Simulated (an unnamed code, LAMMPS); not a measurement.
# Aqueous Cs+ and SO4 2-, 1.9 mol of salt per kg of water at 330 K (94 atoms): cheaper and dearer calculations compared, part 2 of 4

One fixed geometry of aqueous Cs+ and SO4 2-, 1.9 mol of salt per kg of water at 330 K (94 atoms) is solved on a ladder of settings. A setting counts as converged where the r.m.s. difference of forces stays under 1 % of the r.m.s. force.

unnamed code; Kohn-Sham DFT, PBE+D4, PAW (set soft_2), plane waves.

The cell: 33 O, 1 S, 58 H and 2 Cs. The network of contacts between molecules at the start is that of the classical potential that made the cell. The concentration wasn't checked against solubility and may exceed it. The density was typed from a rule of thumb and may lie off the real one at this temperature. Only the Γ point is sampled in the main run, in a cell whose shortest periodic width is 10 Å.

So far. Step 4 (Accuracy high): Forces differ from the reference by 0.008 meV/Å r.m.s., 0.0012 % of their size, well within a tolerance of 1 %.

## Step 5: Functional HSE06+D4

HSE06 mixes in a quarter of exact exchange at short range, which counters self-interaction, at a higher cost. Besides, the parameters of the dispersion term change with the functional.

This step: Kohn-Sham DFT, HSE06+D4, PAW (set soft_2), plane waves (unnamed code).

File input.yaml:

```yaml
crystal:
  lattice:
    - [9.89209, 0.0, 0.0]
    - [0.0, 9.89209, 0.0]
    - [0.0, 0.0, 9.89209]
  atoms:
    [... the 94 atom lines of step 3 ...]
kpoints:
  mp_grid: { grid: [1, 1, 1] }
hamiltonian:
  xc: hse06
  dispersion: d4
scf:
  occupations: { method: gaussian, width: 0.025 }
output:
  forces: true
  stress: true
  populations: intrinsic
  dos:
    method: { smearing: { sigma: 0.08 } }
    de: 0.1
    projected: { site_lists: { Cs: [Cs], H: [H], O: [O], S: [S] } }
  eigenvalues: true
```

The run is started by

```sh
> dft run input.yaml --threads 4 --pin off --max-ram 8192MiB --backend cpu --events-out ev --progress --plain --runs-dir out
```

Numbers of over 12 decimals in the logs are rounded to 6 here.

The program printed:

```text
Warning: output.stress: scf.convergence.dr2_threshold = 1e-7 eV (the SCF's general default) is looser than the 1.6e-9 eV advised for a printed stress (1e-10 eV for each atom of the cell: 94, of which 16 are counted). What an SCF threshold leaves in a stress goes as its square root, and in the free energy as the threshold itself, and one threshold admits the most on a small cell: [...]
Warning: output.stress: scf.exx.energy_threshold = 1e-6 eV is looser than the 1.6e-7 eV advised for a stress under a hybrid functional (1e-8 eV for each atom of the cell: 94, of which 16 are counted). Every SCF of the exchange loop can meet its threshold on dr2 while the loop round them stops early: [...]
exact exchange: scf.exx.singularity resolves to wigner_seitz, which cuts the screened interaction at the faces of the exchange supercell's Wigner-Seitz cell, so that each pair interacts once, at the shortest of its separations (the periodic images that this leaves out come, [...]
[...]
Crystal: 94 atoms, lattice volume = 967.975 Å³
Basis set: ecut = 420 eV, 18949 PW (Γ), exchange–correlation on 144×144×144 points (8 copies of the dense FFT grid, shifted against one another)
Bands: 234, of which v1, the nominal top of the filled ones, is band 140 counted from 1 (139 counted from 0)
Symmetry: 1 space group operations
[...]
k-points: 1
[...]
SCF iter   1: F=—  HF=-31905.367684 eV  |F-HF|=—  |Δ(HF+E_count)|=         —  Δρ=3.00e-3  dr2=8.37e-2  ethr=1.77e-3  ⟨swp⟩=15.0  Hψ=1381  notcnv=0
[...]
SCF iter   4: F=-31905.309410 eV  HF=-31905.309651 eV  |F-HF|=2.40e-4  |Δ(HF+E_count)|=   1.90e-3  Δρ=2.64e-4  dr2=4.00e-4  ethr=1.20e-6  ⟨swp⟩=3.0  Hψ=429  notcnv=0
SCF 1 stopped early in 4 iterations: F = -31905.309410 eV  dr2 = 4.00e-4
[...]
Exchange kernel: α = 0.2500, screened, ω = 0.2079 Å⁻¹, Wigner–Seitz truncation, v(0) = 900.4623 eV·Å³, q-mesh 1×1×1, nearest image of the exchange supercell L = 9.89 Å, pair-density grid 48×48×48, without the augmentation charges, whose exchange is taken in its separable form (sized by the pseudopotential files, 72×72×72 at the most)
Frozen-core exchange: fock
SCF iter   1: F=—  HF=-31910.402294 eV  |F-HF|=—  |Δ(HF+E_count)|=         —  Δρ=5.86e-3  dr2=2.37e-1  ethr=1.43e-6  ⟨swp⟩=14.0  Hψ=1371  notcnv=0
[...]
iter 6 solved again at ethr=4.20e-9 eV; its pass at ethr=9.96e-8 eV (dr2=1.18e-5 eV) is discarded
SCF iter   6: F=-31910.402647 eV  HF=-31910.402655 eV  |F-HF|=8.74e-6  |Δ(HF+E_count)|=   8.60e-5  Δρ=4.43e-5  dr2=1.26e-5  ethr=4.20e-9  ⟨swp⟩=5.0  Hψ=968  notcnv=0
SCF 2 stopped early in 6 iterations: F = -31910.402647 eV  dr2 = 1.26e-5
  Residual-converged pass: ⟨swp⟩=3.0  Hψ=514  notcnv=0  max |occ|·‖R‖ = 5.9e-6 eV (tolerance 6.7e-6 eV)  dr2=1.29e-5  dr2_onsite=6.37e-7  max |Δocc| = 0.0e0
[...]
hybrid outer 1: dexx = +8.810e-2 eV, tail = 9.96e-5 eV
[...]
Frozen-core exchange: fock
SCF iter   1: F=—  HF=-31910.401835 eV  |F-HF|=—  |Δ(HF+E_count)|=         —  Δρ=2.71e-5  dr2=3.58e-6  ethr=1.78e-7  ⟨swp⟩=10.0  Hψ=699  notcnv=0
[...]
SCF iter   5: F=-31910.401836 eV  HF=-31910.401836 eV  |F-HF|=6.08e-10  |Δ(HF+E_count)|=   8.92e-9  Δρ=4.99e-7  dr2=2.00e-9  ethr=1.08e-11  ⟨swp⟩=3.0  Hψ=455  notcnv=0
SCF 3 converged in 5 iterations: F = -31910.401836 eV  dr2 = 2.00e-9
[...]
hybrid outer 2: dexx = +1.177e-6 eV, tail = 1.43e-8 eV, Δε = 1.70e-3 eV (about 2.23e-5 eV left of the loop's levels), ΔF = 2.46e-3 eV/Å (tail 1.87e-4)
[...]
hybrid SCF converged: 2 outer / 11 inner (+4 warm-up), last move |dexx| = 1.18e-6 eV, tail = 1.43e-8 eV
Stability not checked: this state was not tested for a lower state beside it, because the functional holds exact exchange (a hybrid, or Hartree-Fock), whose exchange loop this test does not read (fock_operator; see scf.lower_state_search)
Free energy (F): -31910.401836 eV
Frozen-core exchange: fock
[...]
Internal energy: -31910.401836 eV  (E = F + TS)
E sigma→0 (E₀):  -31910.401836 eV
Fermi energy:    0.525989 eV
[...]
Σ components = -31910.401836   (vs F -31910.401836, Δ=-3.64e-12)
--- Forces (eV/Å), atoms counted from 1 ---
  atom   1  O      0.87795771    -1.94844358    -0.75002599
  atom   2  S     -3.07768138     0.48494138     1.51950167
  atom   3  O     -0.91893446    -0.33833378    -0.06357818
  atom   4  O      0.66478880    -0.84650770    -1.12432784
[...]
atom  94  Cs     0.20647336    -0.14480786     0.02425234
  max |Σ_I F_I| component: 3.20e-4 eV/Å
--- Stress (GPa, compression-positive) ---
       -2.931660       0.346122       0.298665
        0.346122      -2.174719       0.473948
        0.298665       0.473947      -2.168260
  P = ⅓ Tr σ = -2.4249 GPa (-24.249 kbar)
--- Band table (eV) ---
[...]
--- intrinsic populations: 94 sites ---
  site symbol       q [e]
     0      O      6.8989
     1      S      3.4305
     2      O      6.9406
[...]
93     Cs      8.0976
  spilling = 0.000000 (of n_electrons = 280.000000)
```

Elapsed: 1.8 min, on 4 threads of Arm Neoverse V1, shared host; peak memory 2.2 GiB; 6.6 min of CPU time.

The program notes that the exchange threshold is loose for the stress and the SCF threshold is loose for the stress.

Forces differ from the reference by 365 meV/Å r.m.s., 57 % of their size; the pressure by -2.4 GPa and the gap by +1.8 eV. The program warns that the dispersion model switches parameters near this geometry, so part of the change in forces and pressure may be an artefact.

Numbers from this run:

```yaml
free_energy: -31910.4018 eV
free_energy_per_atom: -339.4724 eV/atom
scf_cycles: 15
pressure: -2.425 GPa
r_m_s_force_component: 0.8434 eV/Å
longest_force: 3.466 eV/Å
fermi_energy: 0.526 eV
spacing_of_highest_filled_and_lowest_empty_level: 6.072 eV
```

Length of the force by element and coordination:

| element | coordination | atoms | mean length of the force (eV/Å) | spread | least | most |
| --- | --- | --- | --- | --- | --- | --- |
| Cs | all | 2 | 0.727 | 0.474 | 0.253 | 1.20 |
| Cs | 6 | 1 | 0.253 | 0 | 0.253 | 0.253 |
| Cs | 7 | 1 | 1.20 | 0 | 1.20 | 1.20 |
| H | all | 58 | 1.49 | 0.349 | 0.796 | 2.10 |
| O | all | 33 | 1.19 | 0.369 | 0.510 | 2.34 |
| O | 1 | 3 | 1.86 | 0.624 | 0.981 | 2.34 |
| O | 2 | 19 | 1.11 | 0.276 | 0.510 | 1.56 |
| O | 3 | 10 | 1.13 | 0.191 | 0.824 | 1.43 |
| O | 4 | 1 | 1.20 | 0 | 1.20 | 1.20 |
| S | all | 1 | 3.47 | 0 | 3.47 | 3.47 |

Intrinsic-atomic-orbital charges by element and coordination:

| element | coordination | atoms | mean charge (e) | spread | least | most |
| --- | --- | --- | --- | --- | --- | --- |
| Cs | all | 2 | 0.908 | 0.0059 | 0.902 | 0.914 |
| Cs | 6 | 1 | 0.902 | 0 | 0.902 | 0.902 |
| Cs | 7 | 1 | 0.914 | 0 | 0.914 | 0.914 |
| H | all | 58 | 0.386 | 0.0098 | 0.361 | 0.408 |
| O | all | 33 | -0.811 | 0.0483 | -0.941 | -0.756 |
| O | 1 | 3 | -0.922 | 0.0173 | -0.941 | -0.899 |
| O | 2 | 19 | -0.796 | 0.039 | -0.933 | -0.760 |
| O | 3 | 10 | -0.805 | 0.0233 | -0.846 | -0.756 |
| O | 4 | 1 | -0.831 | 0 | -0.831 | -0.831 |
| S | all | 1 | 2.57 | 0 | 2.57 | 2.57 |

Density of states as counts of states in windows of 1 eV (from the Fermi level), total and the larger projections:

| from (eV) | to (eV) | total | O p | H s | Cs p |
| --- | --- | --- | --- | --- | --- |
| -14 | -13 | 2.0 | 0.9 | 0.2 | 0.0 |
| -13 | -12 | 0.0 | 0.0 | 0.0 | 0.0 |
| -12 | -11 | 6.0 | 3.8 | 1.2 | 0.1 |
| -11 | -10 | 24.7 | 16.8 | 6.9 | 0.2 |
| -10 | -9 | 30.6 | 21.1 | 7.8 | 0.5 |
| -9 | -8 | 14.7 | 3.7 | 0.8 | 9.8 |
| -8 | -7 | 13.6 | 10.6 | 1.2 | 0.4 |
| -7 | -6 | 23.1 | 18.9 | 1.6 | 0.3 |
| -6 | -5 | 25.8 | 22.7 | 0.9 | 0.2 |
| -5 | -4 | 37.9 | 36.6 | 0.2 | 0.2 |
| -4 | -3 | 31.0 | 30.3 | 0.1 | 0.2 |
| -3 | -2 | 0.7 | 0.6 | 0.0 | 0.0 |
| -2 | 2 | 0.0 | 0.0 | 0.0 | 0.0 |
| 2 | 3 | 0.4 | 0.0 | 0.2 | 0.0 |
| 3 | 4 | 1.6 | 0.0 | 0.7 | 0.0 |
| 4 | 5 | 5.4 | 0.4 | 2.9 | 0.0 |

The curve was stored every 0.100 eV, coarse against its broadening of 0.08 eV, so these counts are rough.

Between -26 and -14 eV lie 68 more states.

The levels nearest the highest filled one (over half full), pooled over k-points and spins:

| level less the highest filled one (eV) | occupation |
| --- | --- |
| -0.461 | 2 |
| -0.381 | 2 |
| -0.364 | 2 |
| -0.268 | 2 |
| -0.226 | 2 |
| 0 | 2 |
| 6.07 | 0 |
| 7.64 | 0 |
| 7.86 | 0 |
| 7.99 | 0 |
| 8.17 | 0 |
| 8.26 | 0 |

## Step 6: Own harder PAW set (930 eV)

The potentials are swapped, which tests an error that a higher cutoff doesn't remove. Both sets freeze the same number of core electrons. Besides, the cutoff goes from 420 to 930 eV.

This step: Kohn-Sham DFT, PBE+D4, PAW (dft set), plane waves (unnamed code).

input.yaml, as its differences from that of step 5:

```diff
@@ -10,4 +10,5 @@
 hamiltonian:
-  xc: hse06
+  xc: pbe
   dispersion: d4
+  pseudopotentials: { kind: paw, source: dft }
 scf:
@@ -17,3 +18,3 @@
   stress: true
-  populations: intrinsic
+  populations: true
   dos:
```

The program printed:

```text
[...]
Crystal: 94 atoms, lattice volume = 967.975 Å³
Basis set: ecut = 930 eV, 62525 PW (Γ), exchange–correlation on 240×240×240 points (8 copies of the dense FFT grid, shifted against one another)
Bands: 234, of which v1, the nominal top of the filled ones, is band 140 counted from 1 (139 counted from 0)
Symmetry: 1 space group operations
[...]
k-points: 1
[...]
SCF iter   1: F=—  HF=-31988.680425 eV  |F-HF|=—  |Δ(HF+E_count)|=         —  Δρ=1.08e-1  dr2=1.05e2  ethr=3.10e-3  ⟨swp⟩=16.0  Hψ=2514  notcnv=0  defer=44
[...]
SCF iter  11: F=—  HF=-31956.478813 eV  |F-HF|=—  |Δ(HF+E_count)|=   1.51e-7  Δρ=8.55e-6  dr2=5.10e-7  ethr=1.46e-9  ⟨swp⟩=2.0  Hψ=292  notcnv=0  defer=87
SCF iter  12: F=-31956.478813 eV  HF=-31956.478813 eV  |F-HF|=1.30e-8  |Δ(HF+E_count)|=   9.39e-8  Δρ=2.95e-6  dr2=6.58e-8  ethr=3.57e-11  ⟨swp⟩=41.0  Hψ=4330  notcnv=0
[...]
SCF 1 converged in 12 iterations: F = -31956.478813 eV  dr2 = 6.58e-8
[...]
SCF converged after 12 iterations
Free energy (F): -31956.478813 eV
[...]
Internal energy: -31956.478813 eV  (E = F + TS)
E sigma→0 (E₀):  -31956.478813 eV
Fermi energy:    1.014966 eV
[...]
Σ components = -31956.478813   (vs F -31956.478813, Δ=0.00e0)
--- Forces (eV/Å), atoms counted from 1 ---
  atom   1  O      1.13420813    -2.12155050    -1.87516097
  atom   2  S     -2.87452131     0.25603150     1.45621958
  atom   3  O     -2.01059583    -0.14205750    -0.00663358
  atom   4  O      0.82171881    -1.64818929    -0.31573889
[...]
atom  94  Cs     0.21412483    -0.15774533     0.02695352
  max |Σ_I F_I| component: 1.20e-4 eV/Å
--- Stress (GPa, compression-positive) ---
       -0.602428       0.262875       0.284241
        0.262874       0.127080       0.287745
        0.284241       0.287745       0.264288
  P = ⅓ Tr σ = -0.0704 GPa (-0.704 kbar)
--- Band table (eV) ---
[...]
--- Löwdin populations: 94 sites ---
  site symbol       q [e]
     0      O      6.7412
     1      S      3.4291
     2      O      6.7815
[...]
93     Cs      8.1123
  spilling = 0.011637 (of n_electrons = 280.000000)
```

Run time: 46 s. Hardware: 4 threads; peak memory 3.3 GiB.

Keys that differ from the reference: hamiltonian.pseudopotentials.kind = "paw" and hamiltonian.pseudopotentials.source = "dft".

Forces differ from the reference by 11 meV/Å r.m.s., 1.8 % of their size; the pressure by -0.059 GPa and the gap by +0.0052 eV.

## Step 7: Cutoff 200 eV

The basis is cut, and this run measures the price in accuracy. It goes from 420 to 200 eV.

This step: Kohn-Sham DFT, PBE+D4, PAW (set soft_2), plane waves (unnamed code).

input.yaml, the sections that differ from step 6:

```yaml
hamiltonian:
  xc: pbe
  dispersion: d4
output:
  forces: true
  stress: true
  populations: intrinsic
  dos:
    method: { smearing: { sigma: 0.1 } }
    de: 0.1
    projected: { site_lists: { Cs: [Cs], H: [H], O: [O], S: [S] } }
  eigenvalues: true
basis:
  ecutwfc: "200 eV"
# crystal, kpoints, scf: as in step 6
```

The program printed:

```text
Warning: basis.ecutwfc = 200 eV is below the records' recommended 420 eV, and the density's cutoff is lower with it unless basis.ecutrho_ratio is high enough to keep the records' density cutoff: compare with a run at a higher cutoff
[...]
Crystal: 94 atoms, lattice volume = 967.975 Å³
Basis set: ecut = 200 eV, 6235 PW (Γ), exchange–correlation on 96×96×96 points (8 copies of the dense FFT grid, shifted against one another)
Bands: 234, of which v1, the nominal top of the filled ones, is band 140 counted from 1 (139 counted from 0)
Symmetry: 1 space group operations
[...]
k-points: 1
[...]
SCF iter   1: F=—  HF=-31700.225734 eV  |F-HF|=—  |Δ(HF+E_count)|=         —  Δρ=1.11e-1  dr2=4.67e1  ethr=1.77e-3  ⟨swp⟩=6.0  Hψ=1101  notcnv=0  defer=42
[...]
SCF iter   9: F=-31684.077763 eV  HF=-31684.077763 eV  |F-HF|=3.45e-8  |Δ(HF+E_count)|=   3.34e-7  Δρ=3.24e-6  dr2=8.35e-8  ethr=3.57e-11  ⟨swp⟩=15.0  Hψ=1576  notcnv=0
[...]
SCF 1 converged in 9 iterations: F = -31684.077763 eV  dr2 = 8.35e-8
[...]
SCF converged after 9 iterations
Free energy (F): -31684.077763 eV
[...]
Internal energy: -31684.077763 eV  (E = F + TS)
E sigma→0 (E₀):  -31684.077763 eV
Fermi energy:    0.923216 eV
[...]
--- Forces (eV/Å), atoms counted from 1 ---
  atom   1  O      0.81641519    -1.82263706    -0.80297969
  atom   2  S     -2.43785393     0.39172308     1.30026475
  atom   3  O     -0.56641478    -0.32231090    -0.04510018
  atom   4  O      0.64088510    -0.69933461    -0.82387530
  atom   5  O      1.12107878     0.83940396     1.00971442
  atom   6  O     -0.40801069     0.78430273     0.00037799
  atom   7  H      0.24211066    -0.61116581    -1.27744386
  atom   8  H     -0.04962602    -0.99194712     0.96054111
  atom   9  O      1.13372533    -0.02609793    -0.48066552
  atom  10  H     -0.79196451     0.69857494    -1.02837306
  atom  11  H     -0.37939221    -0.73248180     0.97416954
  atom  12  O      0.87748075    -0.18117616     1.38684644
  atom  13  H     -0.38172161    -0.80556324    -1.44377571
  atom  14  H     -0.12673479     1.31452918     0.17347000
[...]
atom  93  Cs     0.63774821    -0.96771614     0.25598017
  atom  94  Cs     0.19064150    -0.13397933     0.01504449
  max |Σ_I F_I| component: 6.29e-4 eV/Å
--- Stress (GPa, compression-positive) ---
       -3.485717       0.350308       0.350670
        0.350308      -2.708998       0.401194
        0.350670       0.401194      -2.512723
  P = ⅓ Tr σ = -2.9025 GPa (-29.025 kbar)
--- Band table (eV) ---
[...]
--- intrinsic populations: 94 sites ---
  site symbol       q [e]
     0      O      6.8813
     1      S      3.4780
     2      O      6.9180
[...]
93     Cs      8.0997
  spilling = 0.000000 (of n_electrons = 280.000000)
```

The job ended after 6.4 s (4 threads; peak memory 0.54 GiB; 24 s of CPU time).

The program notes that the cutoff lies under the one recommended for these potentials.

Forces differ from the reference by 583 meV/Å r.m.s., 90 % of their size, far over a tolerance of 1 %; the energy by +2358 meV/atom, the pressure by -2.9 GPa and the gap by -0.42 eV. The setting is coarser than the default on purpose.

## Step 8: Functional PBE0+D4

PBE0 mixes in a quarter of exact exchange at all ranges. Besides, the parameters of the dispersion term change with the functional.

This step: Kohn-Sham DFT, PBE0+D4, PAW (set soft_2), plane waves (unnamed code).

input.yaml, the sections that differ from step 7:

```yaml
hamiltonian:
  xc: pbe0
  dispersion: d4
output:
  forces: true
  stress: true
  populations: intrinsic
  dos:
    method: { smearing: { sigma: 0.08 } }
    de: 0.1
    projected: { site_lists: { Cs: [Cs], H: [H], O: [O], S: [S] } }
  eigenvalues: true
# crystal, kpoints, scf: as in step 7
# basis: removed
```

The program printed:

```text
[...]
Crystal: 94 atoms, lattice volume = 967.975 Å³
Basis set: ecut = 420 eV, 18949 PW (Γ), exchange–correlation on 144×144×144 points (8 copies of the dense FFT grid, shifted against one another)
Bands: 234, of which v1, the nominal top of the filled ones, is band 140 counted from 1 (139 counted from 0)
Symmetry: 1 space group operations
[...]
k-points: 1
[...]
SCF iter   1: F=—  HF=-31905.515167 eV  |F-HF|=—  |Δ(HF+E_count)|=         —  Δρ=3.00e-3  dr2=8.37e-2  ethr=1.77e-3  ⟨swp⟩=15.0  Hψ=1381  notcnv=0
[...]
SCF iter   4: F=-31905.456871 eV  HF=-31905.457110 eV  |F-HF|=2.39e-4  |Δ(HF+E_count)|=   1.91e-3  Δρ=2.64e-4  dr2=3.99e-4  ethr=1.20e-6  ⟨swp⟩=3.0  Hψ=429  notcnv=0
SCF 1 stopped early in 4 iterations: F = -31905.456871 eV  dr2 = 3.99e-4
[...]
Exchange kernel: α = 0.2500, full range, Wigner–Seitz truncation, v(0) = 3353.6597 eV·Å³, q-mesh 1×1×1, nearest image of the exchange supercell L = 9.89 Å, pair-density grid 48×48×48, without the augmentation charges, whose exchange is taken in its separable form (sized by the pseudopotential files, 72×72×72 at the most)
Frozen-core exchange: fock
SCF iter   1: F=—  HF=-31911.842854 eV  |F-HF|=—  |Δ(HF+E_count)|=         —  Δρ=5.63e-3  dr2=2.22e-1  ethr=1.42e-6  ⟨swp⟩=14.0  Hψ=1373  notcnv=0
[...]
SCF iter   6: F=-31911.875704 eV  HF=-31911.875710 eV  |F-HF|=6.47e-6  |Δ(HF+E_count)|=   1.22e-4  Δρ=4.78e-5  dr2=1.59e-5  ethr=4.41e-9  ⟨swp⟩=4.0  Hψ=942  notcnv=0
SCF 2 stopped early in 6 iterations: F = -31911.875704 eV  dr2 = 1.59e-5
[...]
hybrid outer 1: dexx = +1.162e-1 eV, tail = 1.15e-4 eV
[...]
Frozen-core exchange: fock
SCF iter   1: F=—  HF=-31911.875055 eV  |F-HF|=—  |Δ(HF+E_count)|=         —  Δρ=3.11e-5  dr2=4.49e-6  ethr=2.05e-7  ⟨swp⟩=10.0  Hψ=695  notcnv=0
[...]
SCF iter   5: F=-31911.875056 eV  HF=-31911.875056 eV  |F-HF|=3.78e-10  |Δ(HF+E_count)|=   8.71e-9  Δρ=4.69e-7  dr2=4.72e-9  ethr=1.00e-11  ⟨swp⟩=3.0  Hψ=480  notcnv=0
SCF 3 converged in 5 iterations: F = -31911.875056 eV  dr2 = 4.72e-9
[...]
Free energy (F): -31911.875056 eV
Frozen-core exchange: fock
[...]
Internal energy: -31911.875056 eV  (E = F + TS)
E sigma→0 (E₀):  -31911.875056 eV
Fermi energy:    0.502078 eV
[...]
Σ components = -31911.875056   (vs F -31911.875056, Δ=-3.64e-12)
--- Forces (eV/Å), atoms counted from 1 ---
  atom   1  O      0.87428402    -1.95007973    -0.73264557
  atom   2  S     -3.07756187     0.48618754     1.51863930
  atom   3  O     -0.91045237    -0.34417554    -0.06292625
  atom   4  O      0.66282407    -0.83499450    -1.13520136
[...]
atom  94  Cs     0.20466032    -0.14165215     0.02318873
  max |Σ_I F_I| component: 7.99e-5 eV/Å
--- Stress (GPa, compression-positive) ---
       -2.986929       0.345290       0.301698
        0.345290      -2.232637       0.473861
        0.301698       0.473861      -2.224352
  P = ⅓ Tr σ = -2.4813 GPa (-24.813 kbar)
--- Band table (eV) ---
[...]
--- intrinsic populations: 94 sites ---
  site symbol       q [e]
     0      O      6.8991
     1      S      3.4299
     2      O      6.9409
[...]
93     Cs      8.0976
  spilling = -0.000000 (of n_electrons = 280.000000)
```

Run time: 1.8 min. Hardware: 4 threads; peak memory 2.2 GiB; 6.6 min of CPU time.

Forces differ from the reference by 367 meV/Å r.m.s., 57 % of their size; the pressure by -2.5 GPa and the gap by +2.6 eV. The program warns that the dispersion model switches parameters near this geometry, so part of the change in forces and pressure may be an artefact.

(Part 2 of 4 ends here.)

[Logs are printed without paths, hosts, clocks, repeated set-up lines and the standing remarks that a program may print on its own settings, such as how far it seeks lower states.]

[Hosts, paths, dates, database ids (printed as entryN), source tags and the programs' standing remarks are cut or masked in the printed files.]
